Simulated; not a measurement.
## How fast states decay through SrSbCSCl

Wanted: the relaxed cell of SrSbCSCl, its band edges and its decay constants. It is built by putting Sr for Ba, Sb for N in the BaCSNCl structure of space group P2_1/m, with the volume rescaled by atomic radii. The parent structure comes from the Materials Project.

Method: PBEsol DFT, plane waves, PAW files, in the first sound run; inputs show where later runs differ.

The structure was built from a prototype and need not be the compound's stable phase.

## 1. The starting structure

It takes space group P2_1/m (No. 11, monoclinic). The conventional cell has a = 6.129 Å, b = 4.861 Å, c = 9.230 Å, α = 90.00°, β = 98.71°, γ = 90.00°. Nearest to Sr lie 2 Sb at 3.00 Å and 4 Cl at 3.32 to 3.38 Å and 3 S at 3.56 to 3.70 Å. Nearest to C lie 1 Sb at 1.23 Å and 1 S at 1.69 Å. Nearest to S lie 1 C at 1.69 Å and 2 Sb at 2.92 to 3.41 Å and 3 Sr at 3.56 to 3.70 Å. Nearest to Sb lie 1 C at 1.23 Å. Nearest to Cl lie 4 Sr at 3.32 to 3.38 Å. It derives from BaCSNCl. Sr for Ba, Sb for N in the BaCSNCl structure of space group P2_1/m. Farther neighbours and most contacts between anions are not listed.

Coordinates:

```cif
data_structure
_symmetry_space_group_name_H-M 'P2_1/m'
_symmetry_Int_Tables_number 11
_cell_length_a 6.1288
_cell_length_b 4.8609
_cell_length_c 9.2299
_cell_angle_alpha 90.000
_cell_angle_beta 98.711
_cell_angle_gamma 90.000
_cell_volume 271.80
loop_
_atom_site_label
_atom_site_type_symbol
_atom_site_symmetry_multiplicity
_atom_site_Wyckoff_symbol
_atom_site_fract_x
_atom_site_fract_y
_atom_site_fract_z
_atom_site_occupancy
Sr1 Sr 2 e 0.78990 0.75000 0.69859 1
C1 C 2 e 0.39394 0.25000 0.84562 1
S1 S 2 e 0.85986 0.75000 0.10390 1
Sb1 Sb 2 e 0.57901 0.25000 0.80905 1
Cl1 Cl 2 e 0.74783 0.25000 0.45163 1
```

## 2. Cell and atoms at rest

The substituted atoms don't fit the parent's cell, so cell and atoms relax together. A small smearing keeps the run stable in case the gap closes on the way.

Contents of input.yaml:

```yaml
crystal:
  lattice:
    - [6.1288302121, 0.0, 0.0]
    - [0.0, 4.8609063498, 0.0]
    - [-1.397862916, 0.0, 9.1234162271]
  atoms:
    - { symbol: Sr, position: [0.789897, 0.75, 0.698589] }
    - { symbol: Sr, position: [0.210103, 0.25, 0.301411] }
    - { symbol: C, position: [0.393937, 0.25, 0.845616] }
    - { symbol: C, position: [0.606063, 0.75, 0.154384] }
    - { symbol: S, position: [0.859856, 0.75, 0.103896] }
    - { symbol: S, position: [0.140144, 0.25, 0.896104] }
    - { symbol: Sb, position: [0.579011, 0.25, 0.809048] }
    - { symbol: Sb, position: [0.420989, 0.75, 0.190952] }
    - { symbol: Cl, position: [0.747826, 0.25, 0.451632] }
    - { symbol: Cl, position: [0.252174, 0.75, 0.548368] }
kpoints:
  mp_grid: { grid: [4, 4, 4] }
scf:
  occupations: { method: gaussian, width: 0.03 }
hamiltonian:
  xc: pbesol
output:
  forces: true
  stress: true
relax:
  f_tol: 0.02
  max_steps: 60
  cell: {}
```

The run is started by

```
$ dft run input.yaml --threads 2 --pin off --max-ram 4096MiB --backend cpu --events-out ev --progress --plain --runs-dir out
```

Numbers of over 12 decimals in the logs are rounded to 6 here.

The log of the run:

```text
Engine: dft, aarch64-unknown-linux-gnu
Pseudopotentials: kind: paw
Pseudopotential: Sr, paw, valence charge 10, recommended cutoff 420 eV (normal), Sr.paw
Pseudopotential: C, paw, valence charge 4, recommended cutoff 420 eV (normal), C.paw
Pseudopotential: S, paw, valence charge 6, recommended cutoff 420 eV (normal), S.paw
Pseudopotential: Sb, paw, valence charge 15, recommended cutoff 420 eV (normal), Sb.paw
Pseudopotential: Cl, paw, valence charge 7, recommended cutoff 420 eV (normal), Cl.paw
Functional definition: PBEsol
  exchange = pbesol_x
  correlation = pbesol_c
Crystal: 10 atoms, lattice volume = 271.802 Å³
Basis set: ecut = 420 eV, 5285 PW (Γ), exchange–correlation on 90×72×128 points (8 copies of the dense FFT grid, shifted against one another)
Bands: 52, of which v1, the nominal top of the filled ones, is band 42 counted from 1 (41 counted from 0)
Symmetry: 4 space group operations
Space group: P21/m (ITA 11), of the structure as read, at distance tolerance 6.5e-5 Å
k-points: 30 of 64
Non-local potential: Sr, projectors of the file, l = 0: 3, l = 1: 2, l = 2: 2
Non-local potential: C, projectors of the file, l = 0: 2, l = 1: 2, l = 2: 1
Non-local potential: S, projectors of the file, l = 0: 2, l = 1: 2, l = 2: 2
Non-local potential: Sb, projectors of the file, l = 0: 2, l = 1: 2, l = 2: 2, l = 3: 2
Non-local potential: Cl, projectors of the file, l = 0: 2, l = 1: 2, l = 2: 2
PAW form: soft (Blöchl's): semilocal exchange-correlation on the pseudo side does not see the compensation charge
PAW frozen core: Sr, regenerated for the run's functional, and the local potential with it (the file was generated under x = pbe(κ = 0.804, μ = 0.219515), c = pbe(β = 0.066725))
PAW frozen core: C, regenerated for the run's functional, and the local potential with it (the file was generated under x = pbe(κ = 0.804, μ = 0.219515), c = pbe(β = 0.066725))
PAW frozen core: S, regenerated for the run's functional, and the local potential with it (the file was generated under x = pbe(κ = 0.804, μ = 0.219515), c = pbe(β = 0.066725))
PAW frozen core: Sb, regenerated for the run's functional, and the local potential with it (the file was generated under x = pbe(κ = 0.804, μ = 0.219515), c = pbe(β = 0.066725))
PAW frozen core: Cl, regenerated for the run's functional, and the local potential with it (the file was generated under x = pbe(κ = 0.804, μ = 0.219515), c = pbe(β = 0.066725))
PAW one-centre angular grid: Sr, 110 points (default); XC on 64 Gauss nodes
PAW one-centre angular grid: C, 110 points (default); XC on 64 Gauss nodes
PAW one-centre angular grid: S, 110 points (default); XC on 64 Gauss nodes
PAW one-centre angular grid: Sb, 590 points (default); XC on 64 Gauss nodes
PAW one-centre angular grid: Cl, 110 points (default); XC on 64 Gauss nodes
Initial density: superposition of atomic densities (neutral atoms: chi_scale 0, normalization atom), corrected by the library's trained network
Initial wavefunctions: pseudopotential atomic-orbital guess
Functional: x = pbesol(κ = 0.804, μ = 0.123457), c = pbesol(β = 0.046)
SCF iter   1: F=—  HF=-24144.475524 eV  |F-HF|=—  |Δ(HF+E_count)|=         —  Δρ=1.98e-2  dr2=1.02e0  ethr=1.77e-3  ⟨swp⟩=11.4  Hψ=9475  notcnv=0  defer=18
preconditioner: auto → Resta (q_TF=auto, 2.243 Å⁻¹)  ε∞=3.3  [insulator: Δε(μ)=1.808 eV  Ē_g=11.560 eV  σ=0.030 eV  W_gap=1.00  n_scr=48 (ndim 8)  ℏωp=17.4 eV  f_vac=0.047  D(μ)=0.00/eV (n_scr^D=0)  ε∞_Penn≈3.3]
SCF iter   2: F=—  HF=-24144.257493 eV  |F-HF|=—  |Δ(HF+E_count)|=   2.18e-1  Δρ=6.49e-3  dr2=1.58e-1  ethr=1.22e-3  ⟨swp⟩=3.0  Hψ=2719  notcnv=0  defer=121
SCF iter   3: F=—  HF=-24144.230081 eV  |F-HF|=—  |Δ(HF+E_count)|=   2.74e-2  Δρ=3.56e-3  dr2=3.35e-2  ethr=1.88e-4  ⟨swp⟩=3.0  Hψ=2900  notcnv=0  defer=153
SCF iter   4: F=—  HF=-24144.226186 eV  |F-HF|=—  |Δ(HF+E_count)|=   3.89e-3  Δρ=6.46e-4  dr2=1.69e-3  ethr=3.99e-5  ⟨swp⟩=2.7  Hψ=2275  notcnv=0  defer=153
SCF iter   5: F=—  HF=-24144.226885 eV  |F-HF|=—  |Δ(HF+E_count)|=   6.98e-4  Δρ=2.44e-4  dr2=2.89e-4  ethr=2.01e-6  ⟨swp⟩=2.2  Hψ=2351  notcnv=0  defer=153
SCF iter   6: F=—  HF=-24144.227044 eV  |F-HF|=—  |Δ(HF+E_count)|=   1.60e-4  Δρ=8.73e-5  dr2=4.00e-5  ethr=3.44e-7  ⟨swp⟩=2.0  Hψ=2184  notcnv=0  defer=153
SCF iter   7: F=—  HF=-24144.227193 eV  |F-HF|=—  |Δ(HF+E_count)|=   1.48e-4  Δρ=2.95e-5  dr2=3.12e-6  ethr=4.77e-8  ⟨swp⟩=2.2  Hψ=2559  notcnv=0  defer=153
SCF iter   8: F=—  HF=-24144.227197 eV  |F-HF|=—  |Δ(HF+E_count)|=   4.73e-6  Δρ=7.27e-6  dr2=2.08e-7  ethr=3.72e-9  ⟨swp⟩=2.0  Hψ=2493  notcnv=0  defer=153
SCF iter   9: F=-24144.227198 eV  HF=-24144.227198 eV  |F-HF|=4.91e-8  |Δ(HF+E_count)|=   5.28e-7  Δρ=2.36e-6  dr2=1.83e-8  ethr=1.19e-10  ⟨swp⟩=5.8  Hψ=6353  notcnv=0
SCF 1 converged in 9 iterations: F = -24144.227198 eV  dr2 = 1.83e-8
  greatest PAW one-centre occupation: 1.026 electrons in one spin orbital (limit 2), on the Sb atom at site 7 (counted from 0), in its partial waves of l = 2
relax step   1: F+E_penalty+E_count = -24144.22719790 eV  Δ(F+E_penalty+E_count) = +0.000e0 eV  max|allowed force component| = 1.006e2 eV/Å  Δτ_max = 0.0000 Å  P = +50.367 GPa  Ω = 271.802 Å³  (9 SCF iters, dr2 threshold 1.00e-7 eV, accepted)
Crystal: 10 atoms, lattice volume = 277.844 Å³
Basis set: ecut = 420 eV, 5437 PW (Γ), exchange–correlation on 90×72×128 points (8 copies of the dense FFT grid, shifted against one another)
Initial density: handed on by an earlier stage of this run
Initial wavefunctions: those handed on with the density
SCF iter   1: F=—  HF=-24186.492219 eV  |F-HF|=—  |Δ(HF+E_count)|=         —  Δρ=4.68e-2  dr2=9.32e0  ethr=3.10e-3  ⟨swp⟩=10.6  Hψ=7936  notcnv=0
preconditioner: auto → Resta (q_TF=auto, 2.235 Å⁻¹)  ε∞=4.0  [insulator: Δε(μ)=1.527 eV  Ē_g=8.849 eV  σ=0.030 eV  W_gap=1.00  n_scr=48 (ndim 8)  ℏωp=15.4 eV  f_vac=0.060  D(μ)=0.00/eV (n_scr^D=0)  ε∞_Penn≈4.0]
SCF iter   2: F=—  HF=-24184.776527 eV  |F-HF|=—  |Δ(HF+E_count)|=    1.72e0  Δρ=1.56e-2  dr2=1.12e0  ethr=3.10e-3  ⟨swp⟩=4.0  Hψ=3338  notcnv=0  defer=174
SCF iter   3: F=—  HF=-24184.568382 eV  |F-HF|=—  |Δ(HF+E_count)|=   2.08e-1  Δρ=7.58e-3  dr2=1.62e-1  ethr=1.33e-3  ⟨swp⟩=3.0  Hψ=2172  notcnv=0  defer=174
SCF iter   4: F=—  HF=-24184.540106 eV  |F-HF|=—  |Δ(HF+E_count)|=   2.83e-2  Δρ=1.66e-3  dr2=1.19e-2  ethr=1.93e-4  ⟨swp⟩=2.3  Hψ=2382  notcnv=0  defer=172
SCF iter   5: F=—  HF=-24184.542506 eV  |F-HF|=—  |Δ(HF+E_count)|=   2.40e-3  Δρ=4.93e-4  dr2=1.35e-3  ethr=1.42e-5  ⟨swp⟩=2.1  Hψ=2316  notcnv=0  defer=172
[...]
relax step  21: F+E_penalty+E_count = -24189.98085406 eV  Δ(F+E_penalty+E_count) = -3.252e-3 eV  max|allowed force component| = 4.683e-2 eV/Å  Δτ_max = 0.0730 Å  P = +0.014 GPa  Ω = 289.367 Å³  energy of the carried Pulay correction = -1.728e-2 eV  (8 SCF iters, dr2 threshold 6.81e-8 eV, accepted)
relax step  22: F+E_penalty+E_count = -24189.98226194 eV  Δ(F+E_penalty+E_count) = -1.408e-3 eV  max|allowed force component| = 3.462e-2 eV/Å  Δτ_max = 0.0327 Å  P = +0.038 GPa  Ω = 288.916 Å³  energy of the carried Pulay correction = -1.685e-2 eV  (7 SCF iters, dr2 threshold 1.37e-7 eV, accepted)
relax step  23: F+E_penalty+E_count = -24189.98332161 eV  Δ(F+E_penalty+E_count) = -1.060e-3 eV  max|allowed force component| = 1.499e-2 eV/Å  Δτ_max = 0.0166 Å  P = +0.034 GPa  Ω = 288.113 Å³  energy of the carried Pulay correction = -1.608e-2 eV  (6 SCF iters, dr2 threshold 7.49e-8 eV, accepted)
relax step  24: F+E_penalty+E_count = -24189.98323889 eV  Δ(F+E_penalty+E_count) = +8.272e-5 eV  max|allowed force component| = 8.142e-3 eV/Å  Δτ_max = 0.0071 Å  P = -0.011 GPa  Ω = 288.383 Å³  energy of the carried Pulay correction = -1.634e-2 eV  (7 SCF iters, dr2 threshold 1.74e-8 eV, accepted)
relax step  25: F+E_penalty+E_count = -24190.03414549 eV  Δ(F+E_penalty+E_count) = -5.091e-2 eV  max|allowed force component| = 5.163e-3 eV/Å  Δτ_max = 0.0000 Å  P = +0.100 GPa  Ω = 288.383 Å³  stress off target by 4.62e-1 GPa  SCF on the basis re-selected at this cell (its energy is not comparable with the rows above)  (7 SCF iters)
relax step  26: F+E_penalty+E_count = -24190.04040887 eV  Δ(F+E_penalty+E_count) = -6.263e-3 eV  max|allowed force component| = 7.512e-2 eV/Å  Δτ_max = 0.0427 Å  P = +0.044 GPa  Ω = 289.233 Å³  energy of the carried Pulay correction = -1.489e-4 eV  (7 SCF iters, dr2 threshold 5.34e-7 eV, accepted)
relax step  27: F+E_penalty+E_count = -24190.04403125 eV  Δ(F+E_penalty+E_count) = -3.622e-3 eV  max|allowed force component| = 5.396e-2 eV/Å  Δτ_max = 0.0304 Å  P = +0.081 GPa  Ω = 291.628 Å³  energy of the carried Pulay correction = -7.137e-4 eV  (7 SCF iters, dr2 threshold 3.53e-7 eV, accepted)
relax step  28: F+E_penalty+E_count = -24190.04494624 eV  Δ(F+E_penalty+E_count) = -9.150e-4 eV  max|allowed force component| = 3.202e-2 eV/Å  Δτ_max = 0.0408 Å  P = +0.023 GPa  Ω = 292.533 Å³  energy of the carried Pulay correction = -9.521e-4 eV  (7 SCF iters, dr2 threshold 1.82e-7 eV, accepted)
relax step  29: F+E_penalty+E_count = -24190.04511777 eV  Δ(F+E_penalty+E_count) = -1.715e-4 eV  max|allowed force component| = 8.003e-3 eV/Å  Δτ_max = 0.0096 Å  P = +0.015 GPa  Ω = 292.681 Å³  energy of the carried Pulay correction = -1.002e-3 eV  (6 SCF iters, dr2 threshold 6.41e-8 eV, accepted)
iter 1 solved again at ethr=1.71e-6 eV; its pass at ethr=3.10e-3 eV (dr2=1.44e-3 eV) is discarded
SCF iter   1: F=—  HF=-24190.046410 eV  |F-HF|=—  |Δ(HF+E_count)|=         —  Δρ=5.15e-5  dr2=1.13e-6  ethr=1.71e-6  ⟨swp⟩=3.7  Hψ=12473  notcnv=0
eigensolver tolerance schedule: the retry pair's looser diagonalisation over-reported the residual by 1273.26 of it (diagonalisation noise at 2.38 of the residual, at the tolerance the schedule requests for it); recorded, not acted on — ethr = c·dr2/N_el stays at c = 1.0e-1
preconditioner: auto → Resta (q_TF=auto, 2.216 Å⁻¹)  ε∞=3.2  [insulator: Δε(μ)=0.947 eV  Ē_g=11.358 eV  σ=0.030 eV  W_gap=1.00  n_scr=54 (ndim 8)  ℏωp=16.8 eV  f_vac=0.078  D(μ)=0.00/eV (n_scr^D=0)  ε∞_Penn≈3.2]
SCF iter   2: F=—  HF=-24190.046501 eV  |F-HF|=—  |Δ(HF+E_count)|=   9.11e-5  Δρ=2.64e-5  dr2=3.68e-7  ethr=1.34e-9  ⟨swp⟩=3.9  Hψ=4132  notcnv=0
SCF iter   3: F=—  HF=-24190.046502 eV  |F-HF|=—  |Δ(HF+E_count)|=   1.10e-6  Δρ=1.27e-5  dr2=1.31e-7  ethr=4.38e-10  ⟨swp⟩=2.0  Hψ=2158  notcnv=0
SCF iter   4: F=—  HF=-24190.046503 eV  |F-HF|=—  |Δ(HF+E_count)|=   2.79e-7  Δρ=1.74e-6  dr2=1.44e-8  ethr=1.56e-10  ⟨swp⟩=2.0  Hψ=2045  notcnv=0
SCF iter   5: F=—  HF=-24190.046503 eV  |F-HF|=—  |Δ(HF+E_count)|=  3.57e-10  Δρ=5.23e-7  dr2=1.11e-9  ethr=1.71e-11  ⟨swp⟩=2.3  Hψ=2205  notcnv=0
SCF iter   6: F=—  HF=-24190.046503 eV  |F-HF|=—  |Δ(HF+E_count)|=   1.12e-9  Δρ=2.11e-7  dr2=3.34e-10  ethr=1.32e-12  ⟨swp⟩=2.0  Hψ=2306  notcnv=0
SCF iter   7: F=-24190.046503 eV  HF=-24190.046503 eV  |F-HF|=7.28e-12  |Δ(HF+E_count)|=  2.69e-10  Δρ=1.09e-7  dr2=4.32e-11  ethr=1.00e-12  ⟨swp⟩=4.2  Hψ=6469  notcnv=0
SCF 30 converged in 7 iterations: F = -24190.046503 eV  dr2 = 4.32e-11
relax step  30: F+E_penalty+E_count = -24190.04650275 eV  Δ(F+E_penalty+E_count) = -1.385e-3 eV  max|allowed force component| = 7.586e-3 eV/Å  Δτ_max = 0.0000 Å  P = +0.016 GPa  Ω = 292.681 Å³  stress off target by 4.90e-2 GPa  SCF on the basis re-selected at this cell (its energy is not comparable with the rows above)  (7 SCF iters)
basis re-selected at this cell: Δ(F+E_penalty+E_count) = -1.385e-3 eV, ΔP = +0.001 GPa vs the last step (what re-selecting the basis moved, of the pressure what is left beyond the Pulay correction that the steps carried, after the strain that the cell walked since its last selection, with what the two solves' SCF thresholds leave and, on support functions, any second-order correction that the steps lacked; it is no m [...]
SCF converged after 7 iterations
Free energy (F): -24190.046503 eV
Harris-Foulkes:  -24190.046503 eV  (|F-HF|=7.28e-12)
Internal energy: -24190.046503 eV  (E = F + TS)
E sigma→0 (E₀):  -24190.046503 eV
Fermi energy:    5.078797 eV
--- Per-component energies (eV) ---
  E_band       = -804.063843
  E_kinetic    = 1610.983720
  E_local      = -6926.919449  (includes V_loc(G=0)·N_el)
  E_nonlocal   = 1306.479343
  E_hartree    = 2670.666530
  E_xc         = -1112.917748
  E_vxc        = -1045.595217  (∫ρ·V_xc dr)
  E_paw        = -16931.149789  (= ΣΔE_a)
  E_vpaw       = -1090.345396  (= ΣTr[D̂ρ^β])
  E_aug_tail   = 0.000197  (compensation charges beyond the density's cutoff)
  E_ewald      = -4808.444678
  E_core_change = 1.255373  (= ΣΔE_core)
  E_smearing   = -0.000000  (= −TS)
  E_closure    = 0.000000  (closes the sum)
  Σ components = -24190.046503   (vs F -24190.046503, Δ=0.00e0)
--- Forces (eV/Å), atoms counted from 1 ---
  atom   1  Sr    -0.00016029     0.00000000    -0.00451800
  atom   2  Sr     0.00016029     0.00000000     0.00451800
  atom   3  C     -0.00413724     0.00000000     0.00226165
  atom   4  C      0.00413724     0.00000000    -0.00226165
  atom   5  S      0.00382565     0.00000000    -0.00278298
  atom   6  S     -0.00382565     0.00000000     0.00278298
  atom   7  Sb     0.00758647     0.00000000    -0.00414491
  atom   8  Sb    -0.00758647     0.00000000     0.00414491
  atom   9  Cl     0.00258024     0.00000000     0.00055988
  atom  10  Cl    -0.00258024     0.00000000    -0.00055988
  max |Σ_I F_I| component: 1.73e-18 eV/Å
--- Stress (GPa, compression-positive) ---
        0.032918       0.000000      -0.022613
        0.000000      -0.001799       0.000000
       -0.022613       0.000000       0.017230
  P = ⅓ Tr σ = 0.0161 GPa (0.161 kbar)
--- Relaxed structure (28 steps of the walk, 27 accepted, 2 SCFs on fresh bases) ---
  F+E_penalty+E_count = -24190.04650275 eV   max|allowed force component| = 7.586e-3 eV/Å   (the final SCF, on the basis selected at the relaxed cell)
  cell:  # Å, volume = 292.6808 Å³
    - [7.056184, 1.5441675017824876e-16, -0.695431]
    - [1.2247122786580508e-16, 4.332988, -6.52289468118186e-17]
    - [-2.644597, -1.5764731191780993e-16, 9.833397]
  atoms:
    - { symbol: Sr, position: [1.066358, 0.75, 0.700526] }
    - { symbol: Sr, position: [-0.066358, 0.250000, 0.299474] }
    - { symbol: C, position: [0.290713, 0.25, 0.863419] }
    - { symbol: C, position: [0.709287, 0.75, 0.136581] }
    - { symbol: S, position: [0.901744, 0.75, 0.082530] }
    - { symbol: S, position: [0.098256, 0.250000, 0.917470] }
    - { symbol: Sb, position: [0.508191, 0.25, 0.792951] }
    - { symbol: Sb, position: [0.491809, 0.75, 0.207049] }
    - { symbol: Cl, position: [0.815192, 0.250000, 0.541711] }
    - { symbol: Cl, position: [0.184808, 0.75, 0.458289] }
```

The job ended after 5.1 min (2 threads of Arm Neoverse V2, shared host; peak memory 0.77 GiB; 10 min of CPU time).

Step by step (22 of 30):

| step | energy less that of the first step (eV) | largest force component (eV/Å) | pressure (GPa) | volume (Å³) |
| --- | --- | --- | --- | --- |
| 1 | 0.0000 | 100.6134 | 50.37 | 271.80 |
| 2 | -40.3169 | 13.8962 | 8.11 | 277.84 |
| 4 | -44.4544 | 2.5716 | 1.64 | 272.83 |
| 5 | -44.7356 | 0.4758 | 1.24 | 271.90 |
| 7 | -44.8651 | 0.2295 | -0.04 | 276.97 |
| 8 | -44.8952 | 0.4748 | -0.78 | 279.49 |
| 9 | -44.9231 | 0.2352 | -0.24 | 278.80 |
| 11 | -44.9541 | 0.1932 | 0.20 | 281.74 |
| 12 | -45.0133 | 0.5152 | 0.10 | 284.23 |
| 13 | -45.1779 | 0.5365 | -0.03 | 287.73 |
| 15 | -45.6189 | 0.3603 | 0.44 | 286.92 |
| 16 | -45.6139 | 0.5146 | -0.12 | 290.84 |
| 18 | -45.7346 | 0.0834 | 0.00 | 290.63 |
| 19 | -45.7464 | 0.1492 | -0.12 | 289.41 |
| 20 | -45.7504 | 0.0330 | -0.03 | 289.90 |
| 22 | -45.7551 | 0.0346 | 0.04 | 288.92 |
| 23 | -45.7561 | 0.0150 | 0.03 | 288.11 |
| 24 | -45.7560 | 0.0081 | -0.01 | 288.38 |
| 26 | -45.8132 | 0.0751 | 0.04 | 289.23 |
| 27 | -45.8168 | 0.0540 | 0.08 | 291.63 |
| 29 | -45.8179 | 0.0080 | 0.01 | 292.68 |
| 30* | -45.8193 | 0.0076 | 0.02 | 292.68 |

Relaxation steps marked * repeat the geometry before them on a plane-wave basis chosen anew for their cell, so energy and pressure can jump there. Other such steps can lie between the rows shown. Relaxation step 16 was tried and not accepted.

Forces are held to the 4 operations that the run works with; a distortion that breaks them can't arise in this run.

| cell as run | before | after | change |
| --- | --- | --- | --- |
| a (Å) | 6.129 | 7.090 | +15.7 % |
| b (Å) | 4.861 | 4.333 | -10.9 % |
| c (Å) | 9.230 | 10.183 | +10.3 % |
| β (°) | 98.71 | 110.68 | +12.1 % |
| volume (Å³/atom) | 27.18 | 29.27 | +7.7 % |

The atoms that moved most (Å, as changes of fractional coordinates times the final cell):

| atom | dx | dy | dz | length |
| --- | --- | --- | --- | --- |
| Sr2 | -1.946 | 0.000 | 0.173 | 1.953 |
| Sr1 | 1.946 | 0.000 | -0.173 | 1.953 |
| Cl9 | 0.237 | 0.000 | 0.839 | 0.872 |
| Cl10 | -0.237 | 0.000 | -0.839 | 0.872 |
| C3 | -0.775 | 0.000 | 0.247 | 0.814 |
| C4 | 0.775 | 0.000 | -0.247 | 0.814 |
| Sb8 | 0.457 | 0.000 | 0.109 | 0.470 |
| Sb7 | -0.457 | 0.000 | -0.109 | 0.470 |

Numbers from this step:

```
free energy  : -24190.0465 eV
Fermi energy : 5.079 eV
pressure     : 0.01612 GPa
```

The largest force component on a free atom ends at 0.0076 eV/Å.

(Continued in part 2 of 3.)

[Logs are printed without paths, hosts, clocks, repeated set-up lines and the standing remarks that a program may print on its own settings, such as how far it seeks lower states.]

[Hosts, paths, dates, database ids (printed as entryN), source tags and the programs' standing remarks are cut or masked in the printed files.]
